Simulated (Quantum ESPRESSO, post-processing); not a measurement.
# 2H-WTe2, 1 layer, rectangular cell, stepped through strain along the second axis, part 2 of 2

Wanted: a table for 2H-WTe2, 1 layer, rectangular cell against strain along the second axis, and what can be fitted to it.

Quantum ESPRESSO 7.5; plane-wave DFT, PBE, GBRV ultrasoft pseudopotentials.

So far. Step 6 (Bands along a path, -4 %): Along this path the valence top lies between Γ and X and the conduction bottom between S and Y. Step 7 (Relaxing the ions, -3 %): The relaxation lowers the energy by 3 meV an atom.

## 9. Relaxing the ions, 3 % (continued)

The steps of the relaxation:

```tsv
step	energy less that of the first step (eV)	largest force (eV/Å)
1	0.0000	0.3013
2	-0.0075	0.2173
3	-0.0128	0.1237
4	-0.0150	0.0245
5	-0.0150	0.0139
6	-0.0151	0.0022
```

The atoms that moved most (Å):

```tsv
atom	dx	dy	dz	length
Te2	0.000	-0.005	0.021	0.022
Te6	0.000	-0.005	-0.021	0.022
Te1	0.000	-0.005	0.021	0.022
Te5	0.000	-0.005	-0.021	0.022
W3	0.000	0.010	0.000	0.010
W4	0.000	0.010	0.000	0.010
```

The relaxed structure:

```cif
data_structure
_symmetry_space_group_name_H-M 'P 1'
_symmetry_Int_Tables_number 1
_cell_length_a 3.5672
_cell_length_b 6.3644
_cell_length_c 18.9836
_cell_angle_alpha 90.000
_cell_angle_beta 90.000
_cell_angle_gamma 90.000
_cell_volume 430.99
loop_
_atom_site_label
_atom_site_type_symbol
_atom_site_fract_x
_atom_site_fract_y
_atom_site_fract_z
_atom_site_occupancy
Te1 Te 0.00000 0.33255 0.40531 1
Te2 Te 0.50000 0.83255 0.40531 1
W3 W 0.00000 0.00156 0.50000 1
W4 W 0.50000 0.50156 0.50000 1
Te5 Te 0.00000 0.33255 0.59469 1
Te6 Te 0.50000 0.83255 0.59469 1
```

The relaxation lowers the energy by 3 meV an atom.

Read from the output:

```
free energy  : -5772.7707 eV
Fermi energy : 1.027 eV
```

## 10. Ground state, 3 %

Input file m7.scf.in:

```
&control
  prefix = 'm7.scf'
  outdir = './out'
  pseudo_dir = './pseudo'
  calculation = 'scf'
  tprnfor = .true.
/
&system
  ibrav = 0
  nat = 6
  ntyp = 2
  ecutwfc = 40
  ecutrho = 200
  occupations = 'smearing'
  smearing = 'fd'
  degauss = 0.002
  nbnd = 30
/
&electrons
  conv_thr = 1e-09
  mixing_beta = 0.4
  electron_maxstep = 120
  mixing_mode = 'plain'
/
ATOMIC_SPECIES
  Te  127.6000  te_pbe_v1.uspp.F.UPF
  W   183.8400  w_pbe_v1.2.uspp.F.UPF
CELL_PARAMETERS angstrom
  3.56721192500000 0.00000000000000 0.00000000000000
  0.00000000000000 6.36435193689000 0.00000000000000
  0.00000000000000 0.00000000000000 18.98363184400000
ATOMIC_POSITIONS crystal
  Te  0.999999999900 0.332553555700 0.405310330200
  Te  0.500000000000 0.832553666500 0.405310574300
  W   0.000000000000 0.001559936800 0.500000000000
  W   0.500000000000 0.501558952000 0.500000000000
  Te  0.999999999900 0.332553555700 0.594689669800
  Te  0.500000000000 0.832553666500 0.594689425700
K_POINTS automatic
  8 6 1 0 0 0
```

Run with:

```console
$ OMP_NUM_THREADS=1 mpirun -n 4 pw.x -nk 2 -in m7.scf.in > m7.scf.out
```

Run time: 84 s. Hardware: 4 MPI ranks of Arm Neoverse V1, shared host; peak memory 1.3 GiB.

This step gave:

* free energy: -5772.6290 eV
* Fermi energy: 1.025 eV
* valence top, on the run's zero: 0.4909 eV
* conduction bottom, on the run's zero: 1.571 eV
* gap by band count: 1.080 eV

## 11. Relaxation with pw.x, 4 %

Input file m8.relax.in:

```
&control
  prefix = 'm8.relax'
  outdir = './out'
  pseudo_dir = './pseudo'
  nstep = 40
  forc_conv_thr = 0.0003
  calculation = 'relax'
  tstress = .true.
/
&system
  ibrav = 0
  nat = 6
  ntyp = 2
  ecutwfc = 50
  ecutrho = 250
  occupations = 'smearing'
  smearing = 'fd'
  degauss = 0.002
/
&electrons
  conv_thr = 1e-09
  mixing_beta = 0.4
  electron_maxstep = 120
  mixing_mode = 'plain'
/
&ions
/
ATOMIC_SPECIES
  Te  127.6000  te_pbe_v1.uspp.F.UPF
  W   183.8400  w_pbe_v1.2.uspp.F.UPF
CELL_PARAMETERS angstrom
  3.56721192500000 0.00000000000000 0.00000000000000
  0.00000000000000 6.42614176152000 0.00000000000000
  0.00000000000000 0.00000000000000 18.98363184400000
ATOMIC_POSITIONS crystal
  Te  0.999999999900 0.333329876100 0.404193971000
  Te  0.500000000000 0.833330108800 0.404193965800
  W   0.000000000000 0.000006645800 0.500000000000
  W   0.500000000000 0.500006717600 0.500000000000
  Te  0.999999999900 0.333329876100 0.595806029000
  Te  0.500000000000 0.833330108800 0.595806034200
K_POINTS automatic
  8 6 1 0 0 0
```

Run with:

```console
$ OMP_NUM_THREADS=1 mpirun -n 4 pw.x -nk 2 -in m8.relax.in > m8.relax.out
```

Run time: 7.5 min. Hardware: 4 MPI ranks; peak memory 1.8 GiB; 30 min of CPU time.

The steps of the relaxation:

```tsv
step	energy less that of the first step (eV)	largest force (eV/Å)
1	0.0000	0.3920
2	-0.0127	0.2863
3	-0.0217	0.1671
4	-0.0259	0.0301
5	-0.0259	0.0163
6	-0.0260	0.0011
```

The atoms that moved most (Å):

```tsv
atom	dx	dy	dz	length
Te2	0.000	-0.006	0.028	0.029
Te6	0.000	-0.006	-0.028	0.029
Te5	0.000	-0.006	-0.028	0.029
Te1	0.000	-0.006	0.028	0.029
W3	0.000	0.013	0.000	0.013
W4	0.000	0.013	0.000	0.013
```

The relaxation lowers the energy by 4 meV an atom.

This step gave:

| Item | Value |
| --- | --- |
| free energy | -5772.7344 eV |
| Fermi energy | 0.9418 eV |

## 12. SCF with pw.x, 4 %

Input file m8.scf.in:

```
&control
  prefix = 'm8.scf'
  outdir = './out'
  pseudo_dir = './pseudo'
  calculation = 'scf'
  tprnfor = .true.
/
&system
  ibrav = 0
  nat = 6
  ntyp = 2
  ecutwfc = 40
  ecutrho = 200
  occupations = 'smearing'
  smearing = 'fd'
  degauss = 0.002
  nbnd = 30
/
&electrons
  conv_thr = 1e-09
  mixing_beta = 0.4
  electron_maxstep = 120
  mixing_mode = 'plain'
/
ATOMIC_SPECIES
  Te  127.6000  te_pbe_v1.uspp.F.UPF
  W   183.8400  w_pbe_v1.2.uspp.F.UPF
CELL_PARAMETERS angstrom
  3.56721192500000 0.00000000000000 0.00000000000000
  0.00000000000000 6.42614176152000 0.00000000000000
  0.00000000000000 0.00000000000000 18.98363184400000
ATOMIC_POSITIONS crystal
  Te  0.999999999900 0.332329266000 0.405677563800
  Te  0.500000000000 0.832329186700 0.405677614700
  W   0.000000000000 0.002008253600 0.500000000000
  W   0.500000000000 0.502008174000 0.500000000000
  Te  0.999999999900 0.332329266000 0.594322436200
  Te  0.500000000000 0.832329186700 0.594322385300
K_POINTS automatic
  8 6 1 0 0 0
```

Run with:

```console
$ OMP_NUM_THREADS=1 mpirun -n 4 pw.x -nk 2 -in m8.scf.in > m8.scf.out
```

The job ended after 1.7 min (4 MPI ranks; peak memory 1.3 GiB).

This step gave:

* free energy: -5772.5926 eV
* Fermi energy: 0.942 eV
* valence top, on the run's zero: 0.4148 eV
* conduction bottom, on the run's zero: 1.473 eV
* gap by band count: 1.059 eV

## 13. The series side by side

The series in one table, energies over the lowest:

```tsv
strain along the second axis	energy (eV)	gap along the path (eV)	upper vacuum level over the valence top of the mesh (eV)	lower vacuum level over that top (eV)
-4 %	0.1123	1.182	4.574	4.574
-3 %	0.0628	1.207	4.602	4.602
-2 %	0.0283	1.153	4.63	4.63
-1 %	0.0076	1.097	4.659	4.659
0 %	0.0000	1.043	4.688	4.688
1 %	0.0045	0.9921	4.718	4.718
2 %	0.0203	0.9428	4.748	4.748
3 %	0.0466	0.8963	4.779	4.779
4 %	0.0829	0.8528	4.81	4.81
```

## 14. By hand

A parabola through the energies within ±2 % has E = 60.70 eV × ε² -0.192 eV × ε; for the curvature, over A = 22.042 Å² this is 60.70 × 2/22.042 × 16.02 = 88 N/m.

## 15. Summary of results

* in-plane stiffness along the strain: 88 N/m
* gap along the path, at -4 % and at 4 %: 1.18, 0.85 eV
* upper vacuum level over the valence top of the mesh, at -4 % and at 4 %: 4.57, 4.81 eV
* lower vacuum level over that top, at -4 % and at 4 %: 4.57, 4.81 eV

In words: The series holds 9 members; in-plane stiffness along the strain: 88 N/m (PBE, GBRV ultrasoft). The energy is lowest near zero strain. From -4 % to 4 % the gap along the path goes from 1.18 to 0.85 eV by way of 1.21 at -3 %. From -4 % to 4 % the upper vacuum level over the valence top of the mesh rises from 4.57 to 4.81 eV. From -4 % to 4 % the lower vacuum level over that top rises from 4.57 to 4.81 eV. Semilocal gaps are too small; the 1×1 cell can't ripple over many cells under compression as a free sheet would. No spin-orbit coupling.

[Logs are printed without paths, hosts, clocks, repeated set-up lines and the standing remarks that a program may print on its own settings, such as how far it seeks lower states.]

[Hosts, paths, dates, database ids (printed as entryN), source tags and the programs' standing remarks are cut or masked in the printed files.]

[Maps of the electrostatic potential energy from the unnamed code leave out the sawtooth potential of an applied field or a dipole correction, so their vacuum need not be flat; planar profiles and work functions include it.]
